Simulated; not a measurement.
# Random alloy of the polar orthorhombic (Pca2_1) HfO2-TiO2 line, x = 0.0625 (96 atoms), relaxed: mesh and functional compared

Which bonds does the relaxation leave, and how do the Kohn-Sham gap, forces and pressure change with k-mesh and functional?

Calculated with an electronic-structure code: Kohn-Sham DFT, PBE, PAW (set soft_2), plane waves; cutoff 420 eV, k-mesh 2×2×2, fermi-dirac smearing of 0.025 eV.

**The cell**

The cell holds 96 atoms: 30 Hf, 64 O and 2 Ti. Cell: a = 10.507 Å, b = 10.068 Å, c = 10.128 Å, α = 90.0°, β = 90.0°, γ = 90.0°. It derives from HfO2 (polar orthorhombic (Pca2_1) HfO2-TiO2) and TiO2, repeated 2×2×2. Polar orthorhombic (Pca2_1) HfO2-TiO2: 96 atoms, 2 of 32 Hf sites given to Ti at random, cell and internal coordinates interpolated linearly between the end members (Vegard's rule); not relaxed, displaced by a Gaussian of 0.02 Å. Lattice constants are starting values near those of PBE.

Cell and atoms were relaxed with PBE. The walk converged after 8 steps by the program's count, with a largest force component of 0.00860 eV/Å; it began at an r.m.s. force component of 0.52 eV/Å. The edges went from 10.507, 10.068, 10.128 to 10.582, 10.098, 10.179 Å, and the volume from 11.160 to 11.330 Å³ an atom (+1.5 %).

The input of the reference single point:

```yaml
crystal:
  lattice:
    - [10.58172, -0.00377, -0.00308]
    - [-0.00361, 10.09801, -0.00475]
    - [-0.00297, -0.00478, 10.17906]
  atoms:
    - { symbol: Hf, position: [0.01655, 0.13383, 0.12802] }
    - { symbol: Hf, position: [0.4825, 0.36779, 0.37864] }
    - { symbol: Hf, position: [0.2654, 0.36783, 0.12813] }
    - { symbol: Hf, position: [0.23135, 0.13256, 0.38097] }
    [... 90 atom lines left out ...]
    - { symbol: O, position: [0.61398, 0.76941, 0.50422] }
    - { symbol: O, position: [0.89446, 0.73861, 0.75981] }
kpoints:
  mp_grid: { grid: [2, 2, 2] }
hamiltonian:
  xc: pbe
scf:
  occupations: { method: fermi_dirac, width: 0.025 }
output:
  forces: true
  stress: true
  populations: true
  dos:
    method: { smearing: { sigma: 0.08 } }
    de: 0.05
    projected: { site_lists: { Hf: [Hf], O: [O], Ti: [Ti] } }
  eigenvalues: true
  write_density: true
  write_potential: true
  volumetric_format: npy
```

**Bonds after relaxation**

Bonds by pair of elements; cutoffs follow the first minimum of g(r), held within bounds set by covalent radii, and pairs that aren't listed don't count as bonded:

```tsv
pair A-B	cutoff (Å)	bonds	mean length (Å)	spread (Å)	shortest (Å)	B about A	A about B
O-Hf	2.82	210	2.17	0.08	2.02	3.28	7
O-Ti	2.64	14	2.11	0.176	1.85	0.219	7
```

How many atoms have how many bonded neighbours:

```tsv
element	mean	3	4	7
Hf	7	0	0	30
O	3.5	32	32	0
Ti	7	0	0	2
```

**Levels of theory**

Single points at the relaxed geometry:

| functional | k-mesh | Kohn-Sham gap (eV) | pressure (GPa) | r.m.s. force component (eV/Å) | SCF cycles | time |
| --- | --- | --- | --- | --- | --- | --- |
| PBE | 2×2×2 | 2.847 | 0.00 | 0.002 | 11 | 9.3 s |
| PBE | 2×3×3 | 2.847 | 0.00 | 0.002 | 11 | 14 s |
| PBE | 1×1×1 | 2.849 | 0.06 | 0.010 | 11 | 3.3 s |
| HSE06 | 1×1×1 | 4.462 | -5.89 | 0.067 | 26 | 45 s |
| r2SCAN | 2×2×2 | 3.196 | -5.73 | 0.031 | 11 | 12 s |
| PBEsol | 2×2×2 | 2.831 | -7.48 | 0.030 | 11 | 9.6 s |

The gap is that between the highest filled and lowest empty Kohn-Sham level on the run's k-points. Cutoffs: 420 eV for PBE, HSE06 and PBEsol; 500 eV for r2SCAN.

**Findings**

The Kohn-Sham gap is 2.85 eV with PBE on the 2×2×2 mesh and 2.85 eV on 2×3×3. On the 1×1×1 mesh HSE06 changes the gap by +1.61 eV against PBE. Carrying that shift over to the 2×3×3 mesh gives 2.85 + 1.61 = 4.46 eV, an estimate that takes the shift to be alike at all k-points. On the reference's mesh the gap changes with r2SCAN by +0.35 eV and PBEsol by -0.02 eV. Against the reference the pressure changes with r2SCAN by -5.7 GPa and PBEsol by -7.5 GPa; a negative change means a smaller volume than PBE would take. The denser mesh moves the energy by -0.0 meV/atom and the pressure by -0.00 GPa.

Limits: All single points share the geometry relaxed with PBE. One random arrangement of the atoms on their sites. Spin–orbit coupling is left out, which matters for the levels of the heavy elements. In some runs the program notes that the exchange threshold is loose for the stress and the SCF threshold is loose for the stress.

Measured cost of this study's runs, whether or not they are used above (Hf15TiO32, 96 atoms), all on 1 × NVIDIA H100 80GB HBM3 with 9 threads of AMD EPYC 7R13 (Zen 3), shared host:

| run | level | k-mesh | cutoff | wall time |
| --- | --- | --- | --- | --- |
| SCF | PBE | 2×2×2 | 420 eV | 5.4 s |
| cell relaxation | PBE | 2×2×2 | 420 eV | 39 s |
| SCF and DOS | PBE | 2×2×2 | 420 eV | 9.3 s |
| SCF and DOS | PBE | 2×3×3 | 420 eV | 14 s |
| SCF and DOS | PBE | 1×1×1 | 420 eV | 3.3 s |
| SCF and DOS | HSE06 | 1×1×1 | 420 eV | 45 s |
| SCF and DOS | r2SCAN | 2×2×2 | 500 eV | 12 s |
| SCF and DOS | PBEsol | 2×2×2 | 420 eV | 9.6 s |

[Logs are printed without paths, hosts, clocks, repeated set-up lines and the standing remarks that a program may print on its own settings, such as how far it seeks lower states.]

[Hosts, paths, dates, database ids (printed as entryN), source tags and the programs' standing remarks are cut or masked in the printed files.]
